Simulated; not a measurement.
# What BeSe (model cell, started as CsCl type) distorts into

Wanted: the energy along a soft mode of BeSe (model cell, started as CsCl type) and the structure at the end.

Method: DFT PBEsol, scalar-relativistic, plane waves, PAW; PAW set soft_1.

The structure was built from a prototype and need not be the compound's stable phase.

**1. Starting point**

It takes space group Pm-3m (No. 221, cubic). The conventional cell has a = 3.066 Å, b = 3.066 Å, c = 3.066 Å, α = 90.00°, β = 90.00°, γ = 90.00°. Nearest to Be lie 8 Se at 2.65 Å. Nearest to Se lie 8 Be at 2.65 Å. Farther neighbours and most contacts between anions are not listed.

**2. The dispersion**

The cell comes from relaxations at this level that are not shown. Stability and thermal properties need the whole zone. Linear response on a 4×4×4 q mesh gives force constants as far as a supercell of that size would.

input.yaml reads:

```yaml
crystal:
  lattice:
    - [3.0656535084, 0.0, 0.0]
    - [0.0, 3.0656535084, 0.0]
    - [0.0, 0.0, 3.0656535084]
  atoms:
    - { symbol: Be, position: [0.0, 0.0, 0.0] }
    - { symbol: Se, position: [0.5, 0.5, 0.5] }
kpoints:
  mp_grid: { grid: [16, 16, 16] }
hamiltonian:
  xc: pbesol
  pseudopotentials: { kind: paw, paw: { folder: soft_1 }, xc_functional: pbe }
scf:
  occupations: { method: methfessel_paxton, width: 0.2 }
output:
  eigenvalues: true
phonons:
  method: dfpt
  qmesh: [4, 4, 4]
  temperatures: { t_max: 1000, t_step: 50 }
  qpath:
    path:
      - [[0.0, 0.0, 0.0], [0.0, 0.5, 0.0], [0.5, 0.5, 0.0], [0.0, 0.0, 0.0], [0.5, 0.5, 0.5], [0.0, 0.5, 0.0]]
      - [[0.5, 0.5, 0.5], [0.5, 0.5, 0.0]]
    npoints: 10
```

The run is started by

```bash
$ dft run input.yaml --threads 4 --pin off --max-ram 10240MiB --backend cpu --events-out ev --progress --plain --runs-dir out
```

Numbers of over 12 decimals in the logs are rounded to 6 here.

Log:

```text
Engine: dft, x86_64-unknown-linux-gnu
Pseudopotentials: kind: paw
Pseudopotential: Be, paw, valence charge 2, recommended cutoff 420 eV (normal), soft_1/Be.paw
Pseudopotential: Se, paw, valence charge 16, recommended cutoff 420 eV (normal), soft_1/Se.paw
Functional definition: PBEsol
  exchange = pbesol_x
  correlation = pbesol_c
Crystal: 2 atoms, lattice volume = 28.812 Å³
Basis set: ecut = 420 eV, 587 PW (Γ), exchange–correlation on 48×48×48 points (8 copies of the dense FFT grid, shifted against one another)
Bands: 13, of which v1, the nominal top of the filled ones, is band 9 counted from 1 (8 counted from 0)
Symmetry: 48 space group operations
k-points: 165 of 4096
Non-local potential: Be, projectors of the file, l = 0: 2, l = 1: 2, l = 2: 1
Non-local potential: Se, projectors of the file, l = 0: 2, l = 1: 2, l = 2: 3, l = 3: 1
PAW form: soft (Blöchl's): semilocal exchange-correlation on the pseudo side does not see the compensation charge
PAW frozen core: Be, regenerated for the run's functional, and the local potential with it (the file was generated under x = pbe(κ = 0.804, μ = 0.219515), c = pbe(β = 0.066725))
PAW frozen core: Se, regenerated for the run's functional, and the local potential with it (the file was generated under x = pbe(κ = 0.804, μ = 0.219515), c = pbe(β = 0.066725))
PAW one-centre angular grid: Be, 110 points (default); XC on 64 Gauss nodes
PAW one-centre angular grid: Se, 590 points (default); XC on 64 Gauss nodes
Initial density: superposition of atomic densities (chi_scale 0.1, normalization cell, long waves kept (reshape's long-wave potential 0.00 eV rms))
Initial wavefunctions: pseudopotential atomic-orbital guess
Functional: x = pbesol(κ = 0.804, μ = 0.123457), c = pbesol(β = 0.046)
SCF iter   1: F=—  HF=-5513.646141 eV  |F-HF|=—  |Δ(HF+E_count)|=         —  Δρ=1.96e-2  dr2=2.81e-2  ethr=3.10e-3  ⟨swp⟩=5.9  Hψ=11744  notcnv=0
preconditioner: auto → none  [metal: Δε(μ)=0.003 eV  Ē_g=11.005 eV  σ=0.200 eV  W_gap=0.01  n_scr=6 (ndim 8)  ℏωp=19.6 eV  f_vac=0.000  D(μ)=1.11/eV (n_scr^D=6)  sad-step TF]
SCF iter   2: F=—  HF=-5513.645540 eV  |F-HF|=—  |Δ(HF+E_count)|=   6.01e-4  S|Δr|=    0.00e0  Δρ=1.12e-2  dr2=1.09e-2  ethr=1.56e-4  ⟨swp⟩=1.0  Hψ=3465  notcnv=0
SCF iter   3: F=—  HF=-5513.645559 eV  |F-HF|=—  |Δ(HF+E_count)|=   1.89e-5  S|Δr|=    0.00e0  Δρ=1.20e-3  dr2=6.90e-4  ethr=6.05e-5  ⟨swp⟩=2.0  Hψ=2866  notcnv=0
SCF iter   4: F=—  HF=-5513.645171 eV  |F-HF|=—  |Δ(HF+E_count)|=   3.88e-4  S|Δr|=    0.00e0  Δρ=4.70e-4  dr2=6.81e-5  ethr=3.84e-6  ⟨swp⟩=2.0  Hψ=3556  notcnv=0
SCF iter   5: F=—  HF=-5513.645157 eV  |F-HF|=—  |Δ(HF+E_count)|=   1.38e-5  S|Δr|=    0.00e0  Δρ=1.28e-4  dr2=6.81e-6  ethr=3.78e-7  ⟨swp⟩=2.0  Hψ=2578  notcnv=0
SCF iter   6: F=—  HF=-5513.645156 eV  |F-HF|=—  |Δ(HF+E_count)|=   1.30e-6  S|Δr|=    0.00e0  Δρ=4.84e-5  dr2=9.60e-7  ethr=3.79e-8  ⟨swp⟩=1.1  Hψ=2169  notcnv=0
SCF iter   7: F=—  HF=-5513.645155 eV  |F-HF|=—  |Δ(HF+E_count)|=   4.63e-7  S|Δr|=    0.00e0  Δρ=1.26e-6  dr2=3.40e-10  ethr=5.33e-9  ⟨swp⟩=2.0  Hψ=2607  notcnv=0
SCF iter   8: F=—  HF=-5513.645155 eV  |F-HF|=—  |Δ(HF+E_count)|=  1.09e-10  S|Δr|=    0.00e0  Δρ=5.80e-7  dr2=3.37e-11  ethr=1.89e-12  ⟨swp⟩=2.0  Hψ=3686  notcnv=0
SCF iter   9: F=-5513.645155 eV  HF=-5513.645155 eV  |F-HF|=3.64e-12  |Δ(HF+E_count)|=  2.00e-11  S|Δr|=    0.00e0  Δρ=4.33e-8  dr2=7.81e-13  ethr=1.00e-12  ⟨swp⟩=4.8  Hψ=7920  notcnv=0
SCF 1 converged in 9 iterations: F = -5513.645155 eV  dr2 = 7.81e-13
  greatest PAW one-centre occupation: 1.000 electrons in one spin orbital (limit 2), on the Se atom at site 1 (counted from 0), in its partial waves of l = 2
Initial density: read from a saved state, or passed on in memory by an earlier SCF of this step, an earlier step, the calling program or the single point that the run made first
iter 1 solved again at ethr=8.94e-7 eV; its pass at ethr=3.10e-3 eV (dr2=1.61e-4 eV) is discarded
SCF iter   1: F=—  HF=-5513.645155 eV  |F-HF|=—  |Δ(HF+E_count)|=         —  Δρ=1.02e-6  dr2=1.12e-10  ethr=8.94e-7  ⟨swp⟩=2.0  Hψ=16557  notcnv=0
eigensolver tolerance schedule: the retry pair's looser diagonalisation over-reported the residual by 1435348.90 of it (diagonalisation noise at an unbounded share of the residual, at the tolerance the schedule requests for it); recorded, not acted on — ethr = c·dr2/N_el stays at c = 1.0e-1
preconditioner: auto → none  [metal: Δε(μ)=0.013 eV  Ē_g=11.008 eV  σ=0.200 eV  W_gap=0.05  n_scr=6 (ndim 8)  ℏωp=19.6 eV  f_vac=0.000  D(μ)=1.12/eV (n_scr^D=6)]
SCF iter   2: F=—  HF=-5513.645155 eV  |F-HF|=—  |Δ(HF+E_count)|=   3.22e-8  S|Δr|=    0.00e0  Δρ=6.15e-7  dr2=6.15e-11  ethr=1.00e-12  ⟨swp⟩=3.1  Hψ=5026  notcnv=0
SCF iter   3: F=—  HF=-5513.645155 eV  |F-HF|=—  |Δ(HF+E_count)|=  6.00e-11  S|Δr|=    0.00e0  Δρ=3.89e-7  dr2=2.08e-11  ethr=1.00e-12  ⟨swp⟩=2.0  Hψ=3184  notcnv=0
SCF iter   4: F=-5513.645155 eV  HF=-5513.645155 eV  |F-HF|=2.73e-12  |Δ(HF+E_count)|=  1.73e-11  S|Δr|=    0.00e0  Δρ=2.23e-7  dr2=5.49e-12  ethr=1.00e-12  ⟨swp⟩=3.0  Hψ=5067  notcnv=0
SCF 2 converged in 4 iterations: F = -5513.645155 eV  dr2 = 5.49e-12
phonons: the bands overlap, so this run is a metal and interpolates without the dipole-dipole term. If the crystal is really an insulator or semiconductor, its LO-TO splitting is missing
NSCF: frozen V_eff on 165 k-points
NSCF: frozen V_eff on 405 k-points
DFPT response loops at q = (0, 0, 0) (fractional): preconditioner auto → Kerker (q_TF=auto, 2.523 Å⁻¹) (partly filled bands, converged f_vac=0.000); β = 1.00, the filter's whole step (`scf.mixing.beta` (0.50) is not read by the response loops under this deck's `scf.mixing.preconditioner`; to damp them name `kerker` or `kerker_dos`, under which they read `scf.mixing.beta`, and type it under 1.00, their step now; both keys bind the ground state too); Broyden in place of MSR1
NSCF: frozen V_eff on 2592 k-points
DFPT response loops at q = (0, 0, 0.25) (fractional): mixed as the last ones told, above
NSCF: frozen V_eff on 1458 k-points
DFPT response loops at q = (0, 0, -0.5) (fractional): mixed as the last ones told, above
NSCF: frozen V_eff on 4608 k-points
DFPT response loops at q = (0, 0.25, 0.25) (fractional): mixed as the last ones told, above
NSCF: frozen V_eff on 2592 k-points
DFPT response loops at q = (0, 0.25, -0.5) (fractional): mixed as the last ones told, above
NSCF: frozen V_eff on 1458 k-points
DFPT response loops at q = (0, -0.5, -0.5) (fractional): mixed as the last ones told, above
NSCF: frozen V_eff on 4352 k-points
DFPT response loops at q = (0.25, 0.25, 0.25) (fractional): mixed as the last ones told, above
NSCF: frozen V_eff on 4608 k-points
DFPT response loops at q = (0.25, 0.25, -0.5) (fractional): mixed as the last ones told, above
NSCF: frozen V_eff on 2592 k-points
DFPT response loops at q = (0.25, -0.5, -0.5) (fractional): mixed as the last ones told, above
NSCF: frozen V_eff on 810 k-points
DFPT response loops at q = (-0.5, -0.5, -0.5) (fractional): mixed as the last ones told, above
SCF converged after 9 iterations
Stability not checked: this state was not tested for a lower state beside it, because cold or Methfessel-Paxton smearing, or corrected tetrahedra, fill the levels in a way that the test cannot read (fill_not_monotonic; see scf.lower_state_search)
Free energy (F): -5513.645155 eV
Harris-Foulkes:  -5513.645155 eV  (|F-HF|=3.64e-12)
Internal energy: -5513.643316 eV  (E = F + TS)
E sigma→0 (E₀):  -5513.644696 eV
Entropy (-TS):   -0.001839 eV (-0.920 meV/atom)
Fermi energy:    10.422492 eV
--- Per-component energies (eV) ---
  E_band       = -346.714148
  E_kinetic    = 129.103071
  E_local      = -2564.243337  (includes V_loc(G=0)·N_el)
  E_nonlocal   = -348.519756
  E_hartree    = 1369.216408
  E_xc         = -104.271403
  E_vxc        = -110.466727  (∫ρ·V_xc dr)
  E_paw        = -2142.894627  (= ΣΔE_a)
  E_vpaw       = -191.019772  (= ΣTr[D̂ρ^β])
  E_aug_tail   = -0.000390  (compensation charges beyond the density's cutoff)
  E_ewald      = -1853.051266
  E_core_change = 1.017983  (= ΣΔE_core)
  E_smearing   = -0.001839  (= −TS)
  E_closure    = -0.000000  (closes the sum)
  Σ components = -5513.645155   (vs F -5513.645155, Δ=0.00e0)
--- Band table (eV; the first three rows and the last of 165) ---
  k-point 0: bands = [... 5 lower, -5.6862, 8.9194, 8.9194, 8.9194, 11.2861, 15.3972, 15.3972, 19.9204]
  k-point 1: bands = [... 5 lower, -5.6411, 8.3305, 8.9686, 8.9686, 11.5854, 15.4553, 15.8291, 19.7419]
  k-point 2: bands = [... 5 lower, -5.5081, 7.1597, 9.1146, 9.1146, 12.0095, 15.6290, 16.9805, 19.2396]
  k-point 164: bands = [... 5 lower, -0.9190, 6.1128, 6.1128, 6.1128, 9.8553, 9.8553, 9.8553, 13.1082]
--- Phonons (Γ-DFPT): 2 representative perturbations + reference (Σ response iterations 6) ---
  ASR residual: 8.776e-6 → 0.000e0 eV/Å²; symmetrization residual: 4.761e-8 eV/Å²
  ASR residual per site (eV/Å²): 8.78e-6 6.14e-6
  Γ frequencies (cm⁻¹): -231.55 -231.55 -231.55 0.00 0.00 0.00
--- Phonons (arbitrary-q DFPT): 10 irreducible q on the 4×4×4 mesh ---
  q = [0.0000, 0.0000, 0.0000] (star 1, of the zone-centre solve; hermiticity 5.97e-8, symmetrization 2.55e-11): -231.55 -231.55 -231.55 -0.00 -0.00 0.00
  q = [0.0000, 0.0000, 0.2500] (star 6, 4 solved perturbations in 4032 linear systems a pass and spin channel, the states on 1296 of 4096 k-point pairs; hermiticity 8.36e-8, symmetrization 3.61e-12): -195.35 -195.35 -193.89 -37.83 -37.83 114.45
  q = [0.0000, 0.0000, -0.5000] (star 3, 4 solved perturbations in 2268 linear systems a pass and spin channel, the states on 729 of 4096 k-point pairs; hermiticity 1.19e-13, symmetrization 3.86e-13): -176.15 -176.15 -44.28 -44.28 129.69 168.20
  q = [0.0000, 0.2500, 0.2500] (star 12, 4 solved perturbations in 7056 linear systems a pass and spin channel, the states on 2304 of 4096 k-point pairs; hermiticity 6.82e-8, symmetrization 7.85e-13): -237.95 -237.22 -112.38 -84.37 97.27 116.62
  q = [0.0000, 0.2500, -0.5000] (star 12, 6 solved perturbations on 1296 of 4096 k-point pairs; hermiticity 6.50e-8, symmetrization 1.59e-14): -217.40 -208.12 -192.92 -169.27 43.65 149.98
  q = [0.0000, -0.5000, -0.5000] (star 3, 4 solved perturbations in 2268 linear systems a pass and spin channel, the states on 729 of 4096 k-point pairs; hermiticity 3.18e-8, symmetrization 1.08e-13): -294.66 -283.48 -246.45 -246.45 140.07 140.07
  q = [0.2500, 0.2500, 0.2500] (star 8, 2 solved perturbations on 2176 of 4096 k-point pairs; hermiticity 3.41e-7, symmetrization 7.62e-12): -165.49 -165.49 -116.41 -80.70 93.83 93.83
  q = [0.2500, 0.2500, -0.5000] (star 12, 4 solved perturbations in 7056 linear systems a pass and spin channel, the states on 2304 of 4096 k-point pairs; hermiticity 7.94e-8, symmetrization 1.44e-12): -251.31 -233.71 -111.64 101.17 102.62 137.35
  q = [0.2500, -0.5000, -0.5000] (star 6, 4 solved perturbations in 4032 linear systems a pass and spin channel, the states on 1296 of 4096 k-point pairs; hermiticity 3.21e-8, symmetrization 4.06e-13): -150.52 -148.23 -148.23 -136.94 138.26 138.26
  q = [-0.5000, -0.5000, -0.5000] (star 1, 2 solved perturbations on 405 of 4096 k-point pairs; hermiticity 3.62e-12, symmetrization 2.00e-11): 40.45 40.45 40.45 154.69 154.69 154.69
  sum rule: each row above includes the acoustic sum rule's correction from the zone centre's row sums; it moved no ω² by more than (0.51 cm⁻¹)²
  mesh force constants: q→R imaginary residual 2.07e-18; ASR residual 8.776e-6 → 0.000e0 eV/Å²; symmetrization residual 7.105e-15 eV/Å²
  interpolated dispersion: 62 rows × 6 modes
  density of states and harmonic sums: on the 20×20×20 q-mesh, interpolated from the force constants of a 4×4×4 supercell (no non-analytic term)
  largest difference from the sums on the solved wave vectors: F 5.31e-2 eV, S 6.55e-5 and C_V 1.65e-5 eV/K
  zero-point energy: 0.014365 eV/cell   skipped modes (ω ≤ 0): 1050, of them read as no rigid motion or as one in doubt: 1047 (3.731e0 modes/cell left out, lowest -294.66 cm⁻¹)   left out of the sums: 6.22e-1 of the cell's modes: C_V's classical limit lies that fraction below 3 k_B per atom; for a crystal, a wire or a layer, F and S can be off by more, and a phonons.interpolated_qmesh denser along its periods is the remedy for the sampling
```

Run time: 4 min. Hardware: 4 threads of Intel Xeon Platinum 8488C (Sapphire Rapids), shared host; peak memory 2.3 GiB.

Numbers from this step:

```yaml
volume_per_atom: 14.41 Å³
gap_on_the_k_mesh: 0 eV
sum_rule_residual_before_enforcement: 8.78e-6 eV/Å²
lowest_frequency_on_the_path: -294.7 cm⁻¹
point_group: m-3m
highest_frequency_on_the_path_or_at_a_solved_wavevector: 168.6 cm⁻¹
highest_optical_mode_at_the_zone_centre_no_lo_to_term: -231.6 cm⁻¹
lowest_optical_zone_centre_mode: -231.6 cm⁻¹
lowest_mode_on_the_q_mesh_acoustic_modes_at_gamma_apart: -294.7 cm⁻¹
```

Frequencies (cm⁻¹) solved at each irreducible wavevector; negative means imaginary. Frequencies by wavevector, by row:

```
q in reciprocal lattice units  star  mode 1  mode 2  mode 3  mode 4  mode 5  mode 6
                        0 0 0     1  -231.6  -231.6  -231.6       0       0       0
                     0 0 0.25     6  -195.3  -195.3  -193.9   -37.8   -37.8   114.5
                     0 0 -0.5     3  -176.2  -176.2   -44.3   -44.3   129.7   168.2
                  0 0.25 0.25    12  -237.9  -237.2  -112.4   -84.4    97.3   116.6
                  0 0.25 -0.5    12  -217.4  -208.1  -192.9  -169.3    43.6     150
                  0 -0.5 -0.5     3  -294.7  -283.5  -246.4  -246.4   140.1   140.1
               0.25 0.25 0.25     8  -165.5  -165.5  -116.4   -80.7    93.8    93.8
               0.25 0.25 -0.5    12  -251.3  -233.7  -111.6   101.2   102.6   137.3
               0.25 -0.5 -0.5     6  -150.5  -148.2  -148.2  -136.9   138.3   138.3
               -0.5 -0.5 -0.5     1    40.5    40.5    40.5   154.7   154.7   154.7
```

Interpolated from a 4×4×4 q mesh. The phonon branches at the labelled points (cm⁻¹):

```
    point  branch 1  branch 2  branch 3  branch 4  branch 5  branch 6
        Γ      -232      -232      -232         0         0         0
  halfway      -195      -195      -194       -38       -38       114
        X      -176      -176       -44       -44       130       168
  halfway      -217      -208      -193      -169        44       150
        M      -295      -284      -246      -246       140       140
  halfway      -238      -237      -112       -84        97       117
        Γ      -232      -232      -232         0         0         0
  halfway      -166      -166      -116       -81        94        94
        R        40        40        40       155       155       155
  halfway      -251      -234      -112       101       103       137
        X      -176      -176       -44       -44       130       168
jump to R        40        40        40       155       155       155
  halfway      -150      -148      -148      -137       138       138
        M      -295      -284      -246      -246       140       140
```

The phonon branches as a text plot (rows in cm⁻¹):

```
    159 |     ******                         *****    *****
    140 |    *      ******                  *   *** **    *******
    120 |   *  ***    *  ******      **    * *   ***    **
    101 |            *    *  * *       **** *       *      *
     82 |           *         *     *  *   *         * *
     62 |  *      *        **  **    **          *   **
     43 | *                        *     **  ****     *   *
     24 |*         *            **  *       *     *
      5 |***                    ****            *
    -15 |
    -34 |   *              **  *                       **
    -53 |    *****                           *           * **
    -73 |        *            *         *  *       *
    -92 |                    *                   *      *
   -111 |     *   *          *          *           *       *
   -131 |         *       *   *        * **          *       *
   -150 |          *       **               *     *   *      *
   -169 |    *******           *     ** *         *    ***
   -189 |   **    * *               *  * **            *
   -208 |  *       ***   **     *          *       *  *       *
   -227 |***        *** *     *********            ***        **
   -246 |           * ***********                   **          *
   -266 |            **   *                                    *
   -285 |             ****                                      *
         Γ      X      M          Γ            R        X|R     M
```

Symmetry leaves 10 wavevectors to solve. The lowest mode among them, the acoustic zeros apart, lies at q = (0, -0.5, -0.5) and is imaginary, 294.7i cm⁻¹, so the energy falls along it.

**3. The mode frozen in, largest atomic shift 0 Å**

The mode followed lies at q = (0, -0.5, -0.5) with frequency 283.5i cm⁻¹, one of the unstable modes though not the softest. At small amplitude the distorted cell has space group no. 129 by a symmetry search on the positions. The undistorted cell that holds it gives the zero of energy on the same k mesh.

System of this step: BeSe (model cell, started as CsCl type). It takes space group Pm-3m (No. 221, cubic). The conventional cell has a = 3.066 Å, b = 3.066 Å, c = 3.066 Å, α = 90.00°, β = 90.00°, γ = 90.00°. Nearest to Be lie 8 Se at 2.65 Å. Se has 8 Be at 2.65 Å nearest. Farther neighbours and most contacts between anions are not listed.

input.yaml, the sections that differ from step 2:

```yaml
crystal:
  lattice:
    - [-3.0656535084, 0.0, 0.0]
    - [0.0, -3.0656535084, -3.0656535084]
    - [0.0, -3.0656535084, 3.0656535084]
  atoms:
    - { symbol: Be, position: [0.0, 0.5, 0.5] }
    - { symbol: Be, position: [0.0, 0.0, 0.0] }
    - { symbol: Se, position: [0.5, 0.0, 0.5] }
    - { symbol: Se, position: [0.5, 0.5, 0.0] }
kpoints:
  mp_grid: { grid: [14, 10, 10] }
output:
  forces: true
  stress: true
  eigenvalues: true
# hamiltonian, scf: as in step 2
# phonons: removed
```

Log:

```text
[...]
Crystal: 4 atoms, lattice volume = 57.623 Å³
Basis set: ecut = 420 eV, 1139 PW (Γ), exchange–correlation on 48×60×60 points (8 copies of the dense FFT grid, shifted against one another)
Bands: 22, of which v1, the nominal top of the filled ones, is band 18 counted from 1 (17 counted from 0)
Symmetry: 32 space group operations
[...]
k-points: 168 of 1400
[...]
--- Band table (eV; the first three rows and the last of 168) ---
  k-point 0: bands = [... 14 lower, 8.4444, 8.9249, 8.9249, 8.9274, 11.2854, 11.9985, 15.3985, 15.4012]
  k-point 1: bands = [... 14 lower, 8.4826, 8.6394, 8.7214, 8.9905, 11.7093, 11.9270, 15.6012, 15.8226]
  k-point 2: bands = [... 14 lower, 7.6323, 7.9523, 9.1774, 9.5000, 11.7055, 12.4794, 16.2097, 16.6882]
  k-point 167: bands = [... 14 lower, 3.7639, 3.7639, 8.4465, 8.4465, 11.9938, 11.9938, 17.3218, 17.3218]
[key lines of the parts left out:]
SCF converged after 7 iterations
Free energy (F): -11027.298622 eV
Fermi energy:    10.437296 eV
P = ⅓ Tr σ = 0.1474 GPa (1.474 kbar)
```

Elapsed: 2.6 s, on 4 threads; peak memory 0.51 GiB.

This step gave:

```
pressure                         : 0.1474 GPa
energy from the undistorted cell : 0 meV/atom
```

The run ends at a pressure of 0.15 GPa.

[end of part 1 of 3]

[Logs are printed without paths, hosts, clocks, repeated set-up lines and the standing remarks that a program may print on its own settings, such as how far it seeks lower states.]

[Hosts, paths, dates, database ids (printed as entryN), source tags and the programs' standing remarks are cut or masked in the printed files.]
